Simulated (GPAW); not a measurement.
# 1 ML Fe on W(001), 2 substrate layers: a ladder in the smearing, part 2 of 2

Wanted: the cheapest choice of the smearing that holds the magnetic results of 1 ML Fe on W(001), 2 substrate layers.

GPAW 26.7.0; PBE; plane waves with GPAW's PAW setups, scalar-relativistic.

So far, largest spin moment in the augmentation sphere (μB): step 2 (rung 1 (width 0.4 eV), start ferro +) 2.27; step 3 (rung 1 (width 0.4 eV), start antiferro q=(1/2,1/2,0) +-) 2.36; step 4 (rung 2 (width 0.2 eV), start ferro +) 2.48; step 5 (rung 2 (width 0.2 eV), start antiferro q=(1/2,1/2,0) +-) 2.64; step 6 (rung 3 (width 0.1 eV), start ferro +) 2.50.

## Step 7: Rung 3 (width 0.1 eV), start antiferro q=(1/2,1/2,0) +-

Input file order2.py:

```python
import json
import numpy as np
from ase import Atoms
from ase.parallel import paropen, parprint
from gpaw import GPAW

atoms = Atoms(['W', 'W', 'W', 'W', 'Fe', 'Fe'],
    cell=[[6.32938, 0.0, 0.0],
         [3.16469, 3.16469, 0.0],
         [0.0, 0.0, 16.964776]],
    scaled_positions=[[0.0, 0.0, 0.41262],
         [0.5, 0.0, 0.41262],
         [0.0, 0.5, 0.505892],
         [0.5, 0.5, 0.505892],
         [0.0, 0.0, 0.58738],
         [0.5, 0.0, 0.58738]],
    pbc=True,
    magmoms=[0.0, 0.0, 0.0, 0.0, 2.8, -2.8])
atoms.calc = GPAW(mode={'name': 'pw', 'ecut': 550},
    xc='PBE',
    kpts={'size': (4, 8, 1), 'gamma': True},
    occupations={'name': 'fermi-dirac', 'width': 0.1},
    convergence={'density': 1e-05, 'energy': 1e-05},
    maxiter=200,
    symmetry={'tolerance': 1e-4},
    txt='order2.txt')
e = atoms.get_potential_energy(force_consistent=True)
res = {'free_energy': e, 'energy_sigma0': atoms.get_potential_energy(), 'fermi_energy': atoms.calc.get_fermi_level()}
res['moments'] = atoms.get_magnetic_moments().tolist()
res['total'] = atoms.get_magnetic_moment()
parprint('site moments (muB):', np.round(res['moments'], 3))
parprint(f"total moment: {res['total']:.3f} muB")
parprint(f'free energy: {e:.6f} eV')
atoms.calc.write('order2.gpw')
with paropen('results.json', 'w') as f:
    json.dump(res, f)
```

The run is started by

```console
$ OMP_NUM_THREADS=1 mpirun -n 2 gpaw python order2.py > order2.log
```

What it wrote:

```text
UserWarning: Initial realspace grid (35,25,96) inconsistent with symmetries.
UserWarning: Using symmetrized grid: (35,35,96).

UserWarning: Initial realspace grid (35,25,96) inconsistent with symmetries.
UserWarning: Using symmetrized grid: (35,35,96).

site moments (muB): [ 0.454 -0.454 -0.    -0.     2.696 -2.696]
total moment: 0.000 muB
free energy: -55.514788 eV

--- order2.txt ---
Input parameters:
[...]
|         31 |        -0.299 |     0.999 |        -0.299 |     0.999 |
[...]
|         41 |         2.359 |     0.000 |         2.359 |     0.000 |
|         42 |         2.906 |     0.000 |         2.906 |     0.000 |
|         43 |         2.906 |     0.000 |         2.906 |     0.000 |
|        ... |               |           |               |           |
|         47 |         3.944 |     0.000 |         3.944 |     0.000 |

No gap
No difference between direct/indirect transitions

[key lines of the parts left out:]
Free energy:     -55.514788
Converged in 24 steps
dipole moment: (-101.527272, -38.953642, -0.007554)  # |e|*Ang
Fermi level: 0.437
```

The job ended after 12 min (2 MPI ranks of Arm Neoverse N1, shared host; peak memory 1.2 GiB).

Read from the output:

| Quantity | Value |
| --- | --- |
| magnetization | 0 μB |
| final state | antiferromagnetic |
| largest moment | 2.696 μB |

This start lies -145.0 meV a seeded atom from the first, a change of -45.1 meV since rung 2; its largest moment is 2.70 μB.

## Step 8: Rung 4 (width 0.05 eV), start ferro +

Input file order1.py:

```python
import json
import numpy as np
from ase import Atoms
from ase.parallel import paropen, parprint
from gpaw import GPAW

atoms = Atoms(['W', 'W', 'Fe'],
    cell=[[3.16469, 0.0, 0.0],
         [0.0, 3.16469, 0.0],
         [0.0, 0.0, 16.964776]],
    scaled_positions=[[0.0, 0.0, 0.41262],
         [0.5, 0.5, 0.505892],
         [0.0, 0.0, 0.58738]],
    pbc=True,
    magmoms=[0.0, 0.0, 2.8])
atoms.calc = GPAW(mode={'name': 'pw', 'ecut': 550},
    xc='PBE',
    kpts={'size': (8, 8, 1), 'gamma': True},
    occupations={'name': 'fermi-dirac', 'width': 0.05},
    convergence={'density': 1e-05, 'energy': 1e-05},
    maxiter=200,
    symmetry={'tolerance': 1e-4},
    txt='order1.txt')
e = atoms.get_potential_energy(force_consistent=True)
res = {'free_energy': e, 'energy_sigma0': atoms.get_potential_energy(), 'fermi_energy': atoms.calc.get_fermi_level()}
res['moments'] = atoms.get_magnetic_moments().tolist()
res['total'] = atoms.get_magnetic_moment()
parprint('site moments (muB):', np.round(res['moments'], 3))
parprint(f"total moment: {res['total']:.3f} muB")
parprint(f'free energy: {e:.6f} eV')
atoms.calc.write('order1.gpw')
with paropen('results.json', 'w') as f:
    json.dump(res, f)
```

The run is started by

```console
$ OMP_NUM_THREADS=1 mpirun -n 2 gpaw python order1.py > order1.log
```

What it wrote:

```text
site moments (muB): [ 0.425 -0.235  2.478]
total moment: 2.949 muB
free energy: -27.549639 eV

--- order1.txt ---
Input parameters:
  mode=PW(ecut=550),
  convergence={'density': 1e-05, 'energy': 1e-05},
  kpts=MonkhorstPack(size=(8, 8, 1), gamma=True),
  maxiter=200,
  occupations=Occupations(name='fermi-dirac', width=0.05),
  symmetry=Symmetry(tolerance=0.0001),
  xc=XC(name='PBE')

Diagonalizing LCAO Hamiltonian
[...]
|         14 |        -1.820 |     1.000 |        -0.106 |     1.000 |
[...]
|         23 |         2.680 |     0.000 |         3.018 |     0.000 |
|         24 |         3.160 |     0.000 |         3.483 |     0.000 |
|         25 |         4.137 |     0.000 |         4.369 |     0.000 |
|        ... |               |           |               |           |
|         27 |         4.493 |     0.000 |         4.624 |     0.000 |

No gap
No difference between direct/indirect transitions

[key lines of the parts left out:]
Free energy:     -27.549639
Converged in 23 steps
dipole moment: (-19.472206, -19.472206, 0.001346)  # |e|*Ang
Fermi level: 0.505
```

The job ended after 2.3 min (2 MPI ranks; peak memory 0.52 GiB).

This step gave:

```yaml
magnetization: 2.949 μB
final_state: ferromagnetic
largest_moment: 2.478 μB
```

The largest moment moves by -0.02 μB from rung 3, at 1.1 times its CPU time.

## Step 9: Rung 4 (width 0.05 eV), start antiferro q=(1/2,1/2,0) +-

order2.py is the script of step 7 with these lines changed:

```diff
@@ -21,3 +21,3 @@
     kpts={'size': (4, 8, 1), 'gamma': True},
-    occupations={'name': 'fermi-dirac', 'width': 0.1},
+    occupations={'name': 'fermi-dirac', 'width': 0.05},
     convergence={'density': 1e-05, 'energy': 1e-05},
```

The run is started by

```console
$ OMP_NUM_THREADS=1 mpirun -n 2 gpaw python order2.py > order2.log
```

What it wrote:

```text
UserWarning: Initial realspace grid (35,25,96) inconsistent with symmetries.
UserWarning: Initial realspace grid (35,25,96) inconsistent with symmetries.
UserWarning: Using symmetrized grid: (35,35,96).

UserWarning: Using symmetrized grid: (35,35,96).

site moments (muB): [ 0.482 -0.482  0.     0.     2.707 -2.707]
total moment: -0.000 muB
free energy: -55.417123 eV

--- order2.txt ---
Input parameters:
[...]
|         31 |        -0.289 |     1.000 |        -0.289 |     1.000 |
[...]
|         41 |         2.372 |     0.000 |         2.372 |     0.000 |
|         42 |         2.925 |     0.000 |         2.925 |     0.000 |
|         43 |         2.925 |     0.000 |         2.925 |     0.000 |
|        ... |               |           |               |           |
|         47 |         3.961 |     0.000 |         3.961 |     0.000 |

No gap
No difference between direct/indirect transitions

[key lines of the parts left out:]
Free energy:     -55.417123
Converged in 24 steps
dipole moment: (-101.529843, -38.955097, -0.015826)  # |e|*Ang
Fermi level: 0.445
```

Wall time 12 min (2 MPI ranks); peak memory 1.2 GiB; 24 min of CPU time.

Numbers from this step:

- magnetization: 0 μB
- final state: antiferromagnetic
- largest moment: 2.707 μB

This start lies -158.9 meV a seeded atom from the first, a change of -13.9 meV since rung 3; its largest moment is 2.71 μB.

## Step 10: Rung 5 (width 0.02 eV), start ferro +

order1.py is the script of step 8 with these lines changed:

```diff
@@ -18,3 +18,3 @@
     kpts={'size': (8, 8, 1), 'gamma': True},
-    occupations={'name': 'fermi-dirac', 'width': 0.05},
+    occupations={'name': 'fermi-dirac', 'width': 0.02},
     convergence={'density': 1e-05, 'energy': 1e-05},
```

The run is started by

```console
$ OMP_NUM_THREADS=1 mpirun -n 2 gpaw python order1.py > order1.log
```

What it wrote:

```text
site moments (muB): [ 0.434 -0.247  2.46 ]
total moment: 2.924 muB
free energy: -27.535161 eV

--- order1.txt ---
Input parameters:
  mode=PW(ecut=550),
  convergence={'density': 1e-05, 'energy': 1e-05},
  kpts=MonkhorstPack(size=(8, 8, 1), gamma=True),
  maxiter=200,
  occupations=Occupations(name='fermi-dirac', width=0.02),
  symmetry=Symmetry(tolerance=0.0001),
  xc=XC(name='PBE')

Diagonalizing LCAO Hamiltonian
[...]
|         14 |        -1.789 |     1.000 |        -0.112 |     1.000 |
[...]
|         23 |         2.680 |     0.000 |         3.015 |     0.000 |
|         24 |         3.165 |     0.000 |         3.482 |     0.000 |
|         25 |         4.132 |     0.000 |         4.360 |     0.000 |
|        ... |               |           |               |           |
|         27 |         4.497 |     0.000 |         4.623 |     0.000 |

No gap
No difference between direct/indirect transitions

[key lines of the parts left out:]
Free energy:     -27.535161
Converged in 23 steps
dipole moment: (-19.471135, -19.471135, -0.000935)  # |e|*Ang
Fermi level: 0.511
```

Wall time 2.3 min (2 MPI ranks); peak memory 0.56 GiB.

Read from the output:

```
magnetization  : 2.924 μB
final state    : ferromagnetic
largest moment : 2.460 μB
```

The largest moment moves by -0.02 μB from rung 4, at 1.0 times its CPU time.

## Step 11: Rung 5 (width 0.02 eV), start antiferro q=(1/2,1/2,0) +-

order2.py is the script of step 9 with these lines changed:

```diff
@@ -21,3 +21,3 @@
     kpts={'size': (4, 8, 1), 'gamma': True},
-    occupations={'name': 'fermi-dirac', 'width': 0.05},
+    occupations={'name': 'fermi-dirac', 'width': 0.02},
     convergence={'density': 1e-05, 'energy': 1e-05},
```

The run is started by

```console
$ OMP_NUM_THREADS=1 mpirun -n 2 gpaw python order2.py > order2.log
```

What it wrote:

```text
UserWarning: Initial realspace grid (35,25,96) inconsistent with symmetries.
UserWarning: Initial realspace grid (35,25,96) inconsistent with symmetries.
UserWarning: Using symmetrized grid: (35,35,96).

UserWarning: Using symmetrized grid: (35,35,96).

site moments (muB): [ 0.479 -0.48   0.     0.     2.702 -2.702]
total moment: -0.000 muB
free energy: -55.389702 eV

--- order2.txt ---
Input parameters:
[...]
|         31 |        -0.288 |     1.000 |        -0.288 |     1.000 |
[...]
|         41 |         2.380 |     0.000 |         2.380 |     0.000 |
|         42 |         2.931 |     0.000 |         2.931 |     0.000 |
|         43 |         2.931 |     0.000 |         2.931 |     0.000 |
|        ... |               |           |               |           |
|         47 |         3.970 |     0.000 |         3.970 |     0.000 |

No gap
No difference between direct/indirect transitions

[key lines of the parts left out:]
Free energy:     -55.389702
Converged in 23 steps
dipole moment: (-101.529492, -38.955041, -0.013467)  # |e|*Ang
Fermi level: 0.438
```

Elapsed: 12 min, on 2 MPI ranks; peak memory 1.2 GiB; 23 min of CPU time.

This step gave:

```
magnetization  : 0 μB
final state    : antiferromagnetic
largest moment : 2.702 μB
```

This start lies -159.7 meV a seeded atom from the first, a change of -0.8 meV since rung 4; its largest moment is 2.70 μB.

## Step 12: An attempt with other settings

An input with a fault is tried, to see how the program answers.

Input file run.py:

```python
import json
import numpy as np
from ase import Atoms
from ase.parallel import paropen, parprint
from gpaw import GPAW

atoms = Atoms(['W', 'W', 'Fe'],
    cell=[[3.16469, 0.0, 0.0],
         [0.0, 3.16469, 0.0],
         [0.0, 0.0, 16.964776]],
    scaled_positions=[[0.0, 0.0, 0.41262],
         [0.5, 0.5, 0.505892],
         [0.0, 0.0, 0.58738]],
    pbc=True,
    magmoms=[0.0, 0.0, 2.8])
atoms.calc = GPAW(mode={'name': 'pw', 'ecut': 550},
    xc='PBE',
    kpts={'size': (8, 8, 1), 'gamma': True},
    occupations={'name': 'fermi-dirac', 'width': 0.05},
    convergence={'density': 1e-05, 'energy': 1e-05},
    maxiter=6,
    symmetry={'tolerance': 1e-4},
    txt='run.txt')
e = atoms.get_potential_energy(force_consistent=True)
res = {'free_energy': e, 'energy_sigma0': atoms.get_potential_energy(), 'fermi_energy': atoms.calc.get_fermi_level()}
res['moments'] = atoms.get_magnetic_moments().tolist()
res['total'] = atoms.get_magnetic_moment()
parprint('site moments (muB):', np.round(res['moments'], 3))
parprint(f"total moment: {res['total']:.3f} muB")
parprint(f'free energy: {e:.6f} eV')
atoms.calc.write('run.gpw')
with paropen('results.json', 'w') as f:
    json.dump(res, f)
```

The run is started by

```console
$ OMP_NUM_THREADS=1 mpirun -n 2 gpaw python run.py > run.log
```

What it wrote:

```text
gpaw.KohnShamConvergenceError

--- run.txt ---
Input parameters:
  mode=PW(ecut=550),
  convergence={'density': 1e-05, 'energy': 1e-05},
  kpts=MonkhorstPack(size=(8, 8, 1), gamma=True),
  maxiter=6,
  occupations=Occupations(name='fermi-dirac', width=0.05),
  symmetry=Symmetry(tolerance=0.0001),
  xc=XC(name='PBE')

Diagonalizing LCAO Hamiltonian
Converting LCAO to pw mode
   .-------.
  /|       |
 * |       |
 | |       |
 | |       |
 | |       |
 | |       |
 | |       |
[...]
Fe|  W    |
[...]
W |       |
[...]
| |       |
 | |       |
 | |       |
 | |       |
 | .-------.
 |/       /
 *-------*

Atoms  # Å, Bohr magnetons
|   | symbol |        x |        y |        z |    initial magnetic moments |
|---|--------|----------|----------|----------|-----------------------------|
| 0 |      W | 0.000000 | 0.000000 | 7.000006 | ( 0.0000,  0.0000,  0.0000) |
| 1 |      W | 1.582345 | 1.582345 | 8.582344 | ( 0.0000,  0.0000,  0.0000) |
| 2 |     Fe | 0.000000 | 0.000000 | 9.964770 | ( 0.0000,  0.0000,  2.8000) |

Number of symmetries: 8

BZ-sampling:
  Number of BZ points: 64
  Number of IBZ points: 15

  Monkhorst-Pack size: [8, 8, 1]
  Monkhorst-Pack shift: [0.0625, 0.0625, 0.0]

Plane wave coefficients: 5016
Cutoff: 550.0 eV

Spin-components: 2 (collinear spins)
Bands:           28
Projectors:      18
Spin-degeneracy: 1
Datatype:        complex128

Parallelization:
  kpt:    2
  domain: 1
  band:   1

Density:
  Valence electrons: 36.0
  Components: 2
  Grid points: [18 18 96]
  Charge: 0.0  # |e|

Potential:
  Grid points: [18 18 96]

[... setups left out ...]
Reference energy: -912162.797910  # eV

convergence criteria:
- Maximum integral of absolute [dens]ity change: 1e-05 electrons / valence electron
- Maximum [total energy] change in last 3 cyles: 1e-05 eV / valence electron
- Maximum integral of absolute [eigenst]ate change: 4e-08 eV^2 / valence electron
maximum number of iterations: 6

SCF iterations
|iter     |      energy | eigst |  dens |  magmom |
|---------|-------------|-------|-------|---------|
|iter:   1|       0s |  -29.995832 | +0.13 |       |  +2.8038|
|iter:   2|       6s |  -29.855024 | -1.16 | -0.78 |  +2.7706|
|iter:   3|      12s |  -28.484745 | -1.78 | -0.83 |  +2.7806|
|iter:   4|      18s |  -27.710608 | -1.12 | -1.03 |  +2.7298|
|iter:   5|      24s |  -27.549328 | -2.07 | -1.09 |  +2.6986|
|iter:   6|      30s |  -27.494497 | -2.23 | -1.28 |  +2.6780|
```

It took 51 s on 2 MPI ranks; peak memory 0.52 GiB.

The run stopped without converging, so none of its numbers is a property of the system.

The fault put into the input: too few SCF iterations.

The limit on cycles came before convergence; raising it mends this.

## Step 13: Side by side

Ladder, by row:

```csv
rung,smearing (eV),state from the first start,state from the second start,second less first (meV a seeded atom),"moment, first (μB)","moment, second (μB)",CPU time (s)
1,0.4,ferromagnetic,antiferromagnetic,-23.28,2.272,2.357,2115
2,0.2,ferromagnetic,antiferromagnetic,-99.9,2.479,2.637,1833
3,0.1,ferromagnetic,antiferromagnetic,-145,2.496,2.696,1735
4,0.05,ferromagnetic,antiferromagnetic,-158.9,2.478,2.707,1719
5,0.02,ferromagnetic,antiferromagnetic,-159.7,2.46,2.702,1684
```

## Step 14: What came out

```yaml
range_of_the_moment_in_the_table_second_start: 2.36 to 2.71 μB
range_of_cpu_time: 28 min to 35 min
range_of_the_energy_difference: -160 to -23.3 meV a seeded atom
first_rung_from_which_all_stay_within_8p0_mev_of_the_last: 4
```

In words: From rung 4 on the result stays within 0.77 meV of the last rung, inside the margin of 8.0 meV set for it, at 102 % of the last rung's cost. The second start ends lower on every rung of the table; whether functional and cell give the true order is another question. The mesh stays the same, and a narrow smearing needs a finer one, so the last rung is no sure reference.

[Logs and program files are shortened in this print: banners, set-up blocks, solver, clock and traceback lines can be left out without a mark of their own.]

[Logs are printed without paths, hosts, clocks, repeated set-up lines and the standing remarks that a program may print on its own settings, such as how far it seeks lower states.]

[Hosts, paths, dates, database ids (printed as entryN), source tags and the programs' standing remarks are cut or masked in the printed files.]

[Where a cell is said to come from a database of computed structures, the database is the Materials Project.]
